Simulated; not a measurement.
## Gap series from Os(0001) / 4.75 Å vacuum / Os(0001)

The current across several gaps between the same faces, first Os(0001) / 4.75 Å vacuum / Os(0001).

Method: plane-wave DFT, PBEsol, PAW files; density and current solved under bias between two reservoirs (Landauer), atoms on ideal sites; PAW set soft_1.

## Step 1: Set-up

The cell holds 24 atoms: 24 Os. Cell: a = 2.734 Å, b = 2.734 Å, c = 66.267 Å, α = 90.0°, β = 90.0°, γ = 120.0°. It derives from Os. Regions: left lead, 12 atoms (12 Os); right lead, 12 atoms (12 Os). Vacuum lies along c.

## Step 2: Gap of 4.75 Å

The density is solved on a 8×8 mesh with one point along the slab's normal, since vacuum closes the cell; the transmission takes a finer 18×18 mesh, because tunnelling weighs small parts of the zone. The current is taken at 300 K, and the energy step of 0.036 eV resolves that Fermi function; the density is filled with the wider smearing of 0.1 eV, which the coarser mesh needs. The outer part of each lead acts as a reservoir.

input.yaml reads:

```yaml
crystal:
  lattice:
    - [2.7341, 0.0, 0.0]
    - [-1.36705, 2.3678000565, 0.0]
    - [0.0, 0.0, 66.2667]
  atoms:
    - { symbol: Os, position: [0.3333333333, 0.6666666667, 0.1056337497] }
    - { symbol: Os, position: [0.6666666667, 0.3333333333, 0.1382270431] }
    - { symbol: Os, position: [0.3333333333, 0.6666666667, 0.1708203366] }
    - { symbol: Os, position: [0.6666666667, 0.3333333333, 0.2034136301] }
    - { symbol: Os, position: [0.3333333333, 0.6666666667, 0.2360069235] }
    - { symbol: Os, position: [0.6666666667, 0.3333333333, 0.268600217] }
    - { symbol: Os, position: [0.3333333333, 0.6666666667, 0.3011935105] }
    - { symbol: Os, position: [0.6666666667, 0.3333333333, 0.3337868039] }
    - { symbol: Os, position: [0.3333333333, 0.6666666667, 0.3663800974] }
    - { symbol: Os, position: [0.6666666667, 0.3333333333, 0.3989733909] }
    - { symbol: Os, position: [0.3333333333, 0.6666666667, 0.4315666843] }
    - { symbol: Os, position: [0.6666666667, 0.3333333333, 0.4641599778] }
    - { symbol: Os, position: [0.6666666667, 0.3333333333, 0.5358400222] }
    - { symbol: Os, position: [0.3333333333, 0.6666666667, 0.5684333157] }
    - { symbol: Os, position: [0.6666666667, 0.3333333333, 0.6010266091] }
    - { symbol: Os, position: [0.3333333333, 0.6666666667, 0.6336199026] }
    - { symbol: Os, position: [0.6666666667, 0.3333333333, 0.6662131961] }
    - { symbol: Os, position: [0.3333333333, 0.6666666667, 0.6988064895] }
    - { symbol: Os, position: [0.6666666667, 0.3333333333, 0.731399783] }
    - { symbol: Os, position: [0.3333333333, 0.6666666667, 0.7639930765] }
    - { symbol: Os, position: [0.6666666667, 0.3333333333, 0.7965863699] }
    - { symbol: Os, position: [0.3333333333, 0.6666666667, 0.8291796634] }
    - { symbol: Os, position: [0.6666666667, 0.3333333333, 0.8617729569] }
    - { symbol: Os, position: [0.3333333333, 0.6666666667, 0.8943662503] }
kpoints:
  mp_grid: { grid: [8, 8, 1] }
hamiltonian:
  xc: pbesol
  pseudopotentials: { kind: paw, paw: { folder: soft_1 }, xc_functional: pbe }
scf:
  occupations: { method: fermi_dirac, width: 0.1 }
  max_iter: 80
output:
  current_voltage:
    leads: [[5, 7], [17, 19]]
    bias: [0.6]
    kmesh: [18, 18]
    de: 0.036
    electrode_ends: [11, 12]
  write_potential: true
  write_density: true
  volumetric_format: npy
  elf: true
```

Command:

```bash
$ dft run input.yaml --threads 4 --pin off --max-ram 15360MiB --backend cpu --events-out ev --progress --plain --runs-dir out
```

Numbers of over 12 decimals in the logs are rounded to 6 here.

The program printed:

```text
Engine: dft, aarch64-unknown-linux-gnu
Pseudopotentials: kind: paw
Pseudopotential: Os, paw, valence charge 16, recommended cutoff 420 eV (normal), soft_1/Os.paw
Functional definition: PBEsol
  exchange = pbesol_x
  correlation = pbesol_c
Crystal: 24 atoms, lattice volume = 428.998 Å³
Basis set: ecut = 420 eV, 8435 PW (Γ)
Bands: 231, of which v1, the nominal top of the filled ones, is band 192 counted from 1 (191 counted from 0)
Symmetry: 12 space group operations
Space group: P-6m2 (ITA 187), of the structure as read, at distance tolerance 7.5e-5 Å
k-points: 10 of 64 (time reversal used)
Non-local potential: Os, projectors of the file, l = 0: 3, l = 1: 2, l = 2: 2, l = 3: 1
PAW form: soft (Blöchl's): semilocal exchange-correlation on the pseudo side does not see the compensation charge
PAW frozen core: Os, regenerated for the run's functional, and the local potential with it (the file was generated under x = pbe(κ = 0.804, μ = 0.219515), c = pbe(β = 0.066725))
PAW one-centre angular grid: Os, 590 points (default); XC on 64 Gauss nodes
Initial density: superposition of atomic densities (neutral atoms: chi_scale 0, normalization atom)
Initial wavefunctions: pseudopotential atomic-orbital guess
Functional: x = pbesol(κ = 0.804, μ = 0.123457), c = pbesol(β = 0.046)
SCF iter   1: F=—  HF=-270056.113599 eV  |F-HF|=—  |Δ(HF+E_count)|=         —  Δρ=5.71e-2  dr2=4.62e1  ethr=3.10e-3  ⟨swp⟩=7.2  Hψ=9187  notcnv=0  defer=18
preconditioner: auto → LDOS  [metal: Δε(μ)=0.041 eV  Ē_g=6.232 eV  σ=0.100 eV  W_gap=0.10  n_scr=98 (ndim 8)  ℏωp=24.8 eV  f_vac=0.183  D(μ)=12.91/eV (n_scr^D=48)  β→1.0]
SCF iter   2: F=—  HF=-270054.997288 eV  |F-HF|=—  |Δ(HF+E_count)|=    1.12e0  Δρ=4.61e-2  dr2=1.26e1  ethr=3.10e-3  ⟨swp⟩=3.0  Hψ=5707  notcnv=0  defer=22
SCF iter   3: F=—  HF=-270051.024925 eV  |F-HF|=—  |Δ(HF+E_count)|=    3.97e0  Δρ=8.43e-3  dr2=1.19e0  ethr=3.10e-3  ⟨swp⟩=2.8  Hψ=4707  notcnv=0  defer=22
SCF iter   4: F=—  HF=-270050.831353 eV  |F-HF|=—  |Δ(HF+E_count)|=   1.94e-1  Δρ=2.93e-3  dr2=8.58e-2  ethr=3.10e-4  ⟨swp⟩=2.7  Hψ=4722  notcnv=0  defer=22
SCF iter   5: F=—  HF=-270050.810391 eV  |F-HF|=—  |Δ(HF+E_count)|=   2.10e-2  Δρ=7.64e-4  dr2=4.04e-3  ethr=2.23e-5  ⟨swp⟩=2.7  Hψ=3973  notcnv=0  defer=22
SCF iter   6: F=—  HF=-270050.810368 eV  |F-HF|=—  |Δ(HF+E_count)|=   2.31e-5  Δρ=3.32e-4  dr2=1.69e-3  ethr=1.05e-6  ⟨swp⟩=3.3  Hψ=4608  notcnv=0  defer=22
SCF iter   7: F=—  HF=-270050.810286 eV  |F-HF|=—  |Δ(HF+E_count)|=   8.14e-5  Δρ=1.18e-4  dr2=4.12e-4  ethr=4.40e-7  ⟨swp⟩=2.4  Hψ=3526  notcnv=0  defer=22
SCF iter   8: F=—  HF=-270050.810263 eV  |F-HF|=—  |Δ(HF+E_count)|=   2.31e-5  Δρ=5.99e-5  dr2=5.03e-5  ethr=1.07e-7  ⟨swp⟩=2.0  Hψ=3181  notcnv=0  defer=22
SCF iter   9: F=—  HF=-270050.810709 eV  |F-HF|=—  |Δ(HF+E_count)|=   4.46e-4  Δρ=2.75e-5  dr2=1.98e-5  ethr=1.31e-8  ⟨swp⟩=2.5  Hψ=3618  notcnv=0  defer=22
SCF iter  10: F=—  HF=-270050.810709 eV  |F-HF|=—  |Δ(HF+E_count)|=   1.60e-7  Δρ=1.06e-5  dr2=3.08e-6  ethr=5.16e-9  ⟨swp⟩=2.1  Hψ=3249  notcnv=0  defer=22
SCF iter  11: F=—  HF=-270050.810709 eV  |F-HF|=—  |Δ(HF+E_count)|=   2.10e-9  Δρ=4.13e-6  dr2=1.33e-7  ethr=8.02e-10  ⟨swp⟩=2.2  Hψ=3255  notcnv=0  defer=22
SCF iter  12: F=-270050.810709 eV  HF=-270050.810709 eV  |F-HF|=9.31e-10  |Δ(HF+E_count)|=   1.89e-8  Δρ=2.05e-6  dr2=2.68e-8  ethr=2.60e-11  ⟨swp⟩=8.6  Hψ=6504  notcnv=0
SCF 1 converged in 12 iterations: F = -270050.810709 eV  dr2 = 2.68e-8
  greatest PAW one-centre occupation: 1.000 electrons in one spin orbital (limit 2), on the Os atom at site 20 (counted from 0), in its partial waves of l = 0
bias +0 V, iteration  1: dr2 2.07e-1 eV, mean Fermi level 19.0177 eV
bias +0 V, iteration  2: dr2 8.62e-3 eV, mean Fermi level 19.0194 eV
bias +0 V, iteration  3: dr2 1.13e-3 eV, mean Fermi level 19.0205 eV
bias +0 V, iteration  4: dr2 1.01e-4 eV, mean Fermi level 19.0206 eV
bias +0 V, iteration  5: dr2 7.63e-6 eV, mean Fermi level 19.0207 eV
bias +0 V, iteration  6: dr2 4.38e-7 eV, mean Fermi level 19.0208 eV
bias +0 V, iteration  7: dr2 4.89e-8 eV, mean Fermi level 19.0208 eV
bias +0.6 V, iteration  1: dr2 3.93e2 eV, mean Fermi level 19.0443 eV
bias +0.6 V, iteration  2: dr2 8.18e1 eV, mean Fermi level 19.0263 eV
bias +0.6 V, iteration  3: dr2 4.75e-1 eV, mean Fermi level 19.0223 eV
bias +0.6 V, iteration  4: dr2 2.41e-2 eV, mean Fermi level 19.0210 eV
bias +0.6 V, iteration  5: dr2 2.92e-3 eV, mean Fermi level 19.0213 eV
bias +0.6 V, iteration  6: dr2 7.64e-4 eV, mean Fermi level 19.0210 eV
bias +0.6 V, iteration  7: dr2 1.52e-4 eV, mean Fermi level 19.0212 eV
bias +0.6 V, iteration  8: dr2 2.26e-5 eV, mean Fermi level 19.0212 eV
bias +0.6 V, iteration  9: dr2 1.39e-6 eV, mean Fermi level 19.0212 eV
bias +0.6 V, iteration 10: dr2 4.24e-8 eV, mean Fermi level 19.0212 eV
transmission: 167 of 1665 steps passed
transmission: 333 of 1665 steps passed
[...]
transmission: 1665 of 1665 steps passed
WARN: The output density's exchange-correlation potential varies sharply where the density is thin. Do not read a vacuum level from v_tot or v_xc, or from such a field of the output density. On a cell that repeats whose density bears no net charge and no dipole along the vacuum's axis use v_es (v_loc + v_h of the components); under efield.dipole_correction with no amplitude use v_es + v_field, which holds any externa [...]
SCF converged after 12 iterations
Free energy (F): -270050.810709 eV
Harris-Foulkes:  -270050.810709 eV  (|F-HF|=9.31e-10)
Internal energy: -270050.286039 eV  (E = F + TS)
E sigma→0 (E₀):  -270050.548374 eV
Entropy (-TS):   -0.524670 eV (-21.861 meV/atom)
Fermi energy:    19.010640 eV
--- Per-component energies (eV) ---
  E_band       = -4196.624941
  E_kinetic    = 11792.781951
  E_local      = -628538.495306  (includes V_loc(G=0)·N_el)
  E_nonlocal   = 4781.188053
  E_hartree    = 309854.409533
  E_xc         = -5575.026945
  E_vxc        = -5894.061801  (∫ρ·V_xc dr)
  E_paw        = -213954.630963  (= ΣΔE_a)
  E_vpaw       = -6046.847495  (= ΣTr[D̂ρ^β])
  E_aug_tail   = 0.010521  (compensation charges beyond the density's cutoff)
  E_ewald      = 251583.525173
  E_core_change = 5.951944  (= ΣΔE_core)
  E_smearing   = -0.524670  (= −TS)
  E_closure    = -0.000000  (closes the sum)
  Σ components = -270050.810709   (vs F -270050.810709, Δ=0.00e0)
--- Band table (eV; the first three rows and the last of 10) ---
  k-point 0: bands = [... 188 lower, 17.6309, 17.6310, 17.6310, 17.6746, 17.9489, 17.9489, 17.9490, 17.9490, ... 35 higher]
  k-point 1: bands = [... 188 lower, 17.3495, 17.3496, 17.4458, 17.4917, 17.4919, 17.6430, 17.6457, 17.7324, ... 35 higher]
  k-point 2: bands = [... 188 lower, 18.2189, 18.2194, 18.2194, 18.3046, 18.3305, 18.4099, 18.5730, 18.5732, ... 35 higher]
  k-point 9: bands = [... 188 lower, 19.9093, 19.9909, 19.9937, 20.0495, 20.3738, 20.3745, 20.4220, 20.4241, ... 35 higher]
--- Current–voltage curve ---
  leads      : [5, 7] from 7.00 to 30.76 and [17, 19] from 35.51 to 59.27 Å, reservoirs outside 22.12 and 44.15
  electrodes : end at 30.76 and 35.51 Å
  density    : 255 bands, filled at a thermal energy of 1.000e-1 eV; current at 300 K
  bias (V)   current (A)   every other point   every other energy   edges, levels   drop (V)   electrons moved   misfit (meV)   iterations
        +0      0.0000e0            0.0000e0             0.0000e0        0.0000e0     +0.000            0.00e0           69.4   7
      +0.6     4.6939e-6           4.7760e-6            4.6910e-6       1.3015e-8     +0.533           6.84e-3           76.7   10
  At 0 V the conductance is 9.5888e-6 S, 1.4812e14 S/m².
```

It took 5.8 min on 4 threads of Arm Neoverse V1, shared host; peak memory 3 GiB; 19 min of CPU time.

In the SCF lines HF is the Harris–Foulkes energy and dr2 the Hartree energy of the density residual, in eV; the loop may stop once dr2 is under the threshold and the program's other checks hold. Hψ counts applications of the Hamiltonian.

This step gave:

```yaml
free_energy: -270050.8107 eV
energy_at_zero_smearing: -270050.5484 eV
fermi_energy: 19.01 eV
conductance_at_0_v: 1.48e14 S/m²
conductance_at_0_v_per_cell: 0.1238 G₀
current_at_0p6_v: 4.69e-6 A
voltage_drop_at_0p6_v: 0.5330 V
cell_area: 6.474 Å²
i_v_at_the_lowest_positive_bias_per_cell: 0.1010 G₀
```

Cell area 6.474 Å². The current through one cell, I by bias:

```
bias (V)  current through one cell, I (μA)
   0.000                                 0
   0.600                              4.69
```

Curves for up to five of the biases; the window between the two Fermi levels is ±V/2. The transmission per spin, zone mean by energy, zero at the mean Fermi level; read off at these points:

```
energy (eV)     0 V   0.6 V
     -0.576       -  0.0923
     -0.540       -  0.0932
     -0.504       -   0.111
     -0.468       -   0.110
     -0.432       -   0.138
     -0.396       -   0.113
     -0.360       -   0.111
     -0.324       -   0.126
     -0.288   0.145   0.128
     -0.252   0.154   0.128
     -0.216   0.173   0.126
     -0.180   0.178   0.123
     -0.144   0.182   0.119
     -0.108   0.141   0.112
     -0.072   0.119   0.102
     -0.036   0.113  0.0983
      0.000   0.132  0.0962
      0.036   0.119  0.0929
      0.072   0.127  0.0996
      0.108   0.116  0.0832
      0.144  0.0961  0.0758
      0.180  0.0894  0.0765
      0.216  0.0851  0.0837
      0.252  0.0839  0.0853
      0.288  0.0993  0.0858
      0.324       -  0.0919
      0.360       -  0.0934
      0.396       -  0.0915
      0.432       -  0.0798
      0.468       -  0.0741
      0.504       -  0.0747
      0.540       -  0.0667
      0.576       -  0.0627
```

Table of open channels of the leads at 0 V, zone mean by energy, zero at the Fermi level:

```
energy (eV)  channels left  channels right
     -0.288           1.23            1.23
     -0.252           1.23            1.23
     -0.216           1.23            1.23
     -0.180           1.23            1.23
     -0.144           1.23            1.23
     -0.108           1.21            1.21
     -0.072           1.21            1.21
     -0.036           1.28            1.28
      0.000           1.19            1.19
      0.036           1.23            1.23
      0.072           1.23            1.23
      0.108           1.26            1.26
      0.144           1.21            1.21
      0.180           1.21            1.21
      0.216           1.21            1.21
      0.252           1.21            1.21
      0.288           1.21            1.21
```

Hartree potential energy less that at 0 V, planar mean, 0.6 V against z:

z (Å), Hartree potential energy less that at 0 V, planar mean, 0.6 V (eV) and a bar from the least value:
```
        0      0.001 ###############
        2      0.116 #####################
        4      0.230 ##########################
        6      0.303 ##############################
        8      0.302 ##############################
       10      0.301 ##############################
       12      0.298 ##############################
       14      0.294 ##############################
       16      0.287 #############################
       18      0.279 #############################
       20      0.273 #############################
       22      0.264 ############################
       24      0.257 ############################
       26      0.251 ###########################
       28      0.254 ############################
       30      0.256 ############################
       32      0.192 #########################
       34     -0.155 #######
       36     -0.249 ###
       38     -0.236 ###
       40     -0.256 ##
       42     -0.271 ##
       44     -0.274 #
       46     -0.276 #
       48     -0.280 #
       50     -0.286 #
       52     -0.292 #
       54     -0.296 
       56     -0.300 
       58     -0.301 
       60     -0.302 
       62     -0.242 ###
       64     -0.130 #########
       66     -0.015 ##############
```

ELF in the ca plane at fractional y = 0.333, with atoms of Os within 0.2 Å of it. It is the smooth field of the valence electrons, not physical close to the nuclei.

Values, 5 rows by 16 columns, each cell a mean:
```
0.54 0.35 0.30 0.33 0.51 0.41 0.32 0.32 0.42 0.48 0.32 0.33 0.32 0.11 0.01 0.00
0.54 0.37 0.33 0.32 0.52 0.45 0.34 0.33 0.47 0.51 0.32 0.40 0.38 0.13 0.01 0.00
0.53 0.35 0.30 0.33 0.50 0.40 0.32 0.33 0.42 0.48 0.32 0.33 0.32 0.11 0.01 0.00
0.33 0.31 0.37 0.31 0.33 0.32 0.33 0.33 0.33 0.32 0.32 0.38 0.24 0.09 0.01 0.00
0.33 0.31 0.37 0.30 0.33 0.32 0.33 0.32 0.33 0.32 0.32 0.37 0.23 0.09 0.01 0.00
```
Columns run along c (16.0 Å, from fractional 0.73 to 0.97 of the cell), rows up along a (2.7 Å). Atoms in or near the plane, at fractional coordinates: Os at (0.73, 0.67), Os at (0.80, 0.67), Os at (0.86, 0.67).

Electrostatic potential energy in the ca plane at fractional y = 0.333, with atoms of Os within 0.2 Å of it. With pseudopotentials it is smooth inside the atoms' cores, unlike the true potential.

Ten even steps from '0' (-58 eV) to '9' (24 eV), each cell a mean:
```
32478888898632479888898532589888899999999999
00158999997300268999997200268999999999999999
00158999997200158999996200168999999999999999
00268998997300268988997300268999999999999999
44588877888644689877888644689877899999999999
87899765789887898765789888898765799999999999
88999755689988998755689988998755789999999999
77889866789877889866789877898766799999999999
```
Columns run along c (16.0 Å, from fractional 0.73 to 0.97 of the cell; values clipped at the 3rd and 97th percentile), rows up along a (2.7 Å). Atoms in or near the plane, at fractional coordinates: Os at (0.73, 0.67), Os at (0.80, 0.67), Os at (0.86, 0.67).

Valence density in the ca plane at fractional y = 0.333, with atoms of Os within 0.2 Å of it. It is the smooth field of the valence electrons, not physical close to the nuclei.

Ten even steps from '0' (0.0 e/Å³) to '9' (8.3 e/Å³), each cell a mean:
```
34200000000134200000000144200000000000000000
78510000000378510000001488510000000000000000
99720000001499620000001599610000000000000000
78510000000377510000001377410000000000000000
23100000000123100000000122100000000000000000
00000011100000000011100000000011000000000000
00000012100000000012100000000122100000000000
01000011000001000011000000000011000000000000
```
Columns run along c (16.0 Å, from fractional 0.73 to 0.97 of the cell), rows up along a (2.7 Å). Atoms in or near the plane, at fractional coordinates: Os at (0.73, 0.67), Os at (0.80, 0.67), Os at (0.86, 0.67).

I/V at 0.6 V is 0.1010 G0 per cell.

By hand: at 0.6 V the transmission averages 0.101 per spin between −V/2 and V/2, so I ≈ G0 T V = 7.748×10⁻⁵ S × 0.101 × 0.6 V = 4.7e-6 A, against 4.7e-6 A from the program's sum.

(Part 1 of 2 ends here.)

[Logs are printed without paths, hosts, clocks, repeated set-up lines and the standing remarks that a program may print on its own settings, such as how far it seeks lower states.]

[Hosts, paths, dates, database ids (printed as entryN), source tags and the programs' standing remarks are cut or masked in the printed files.]
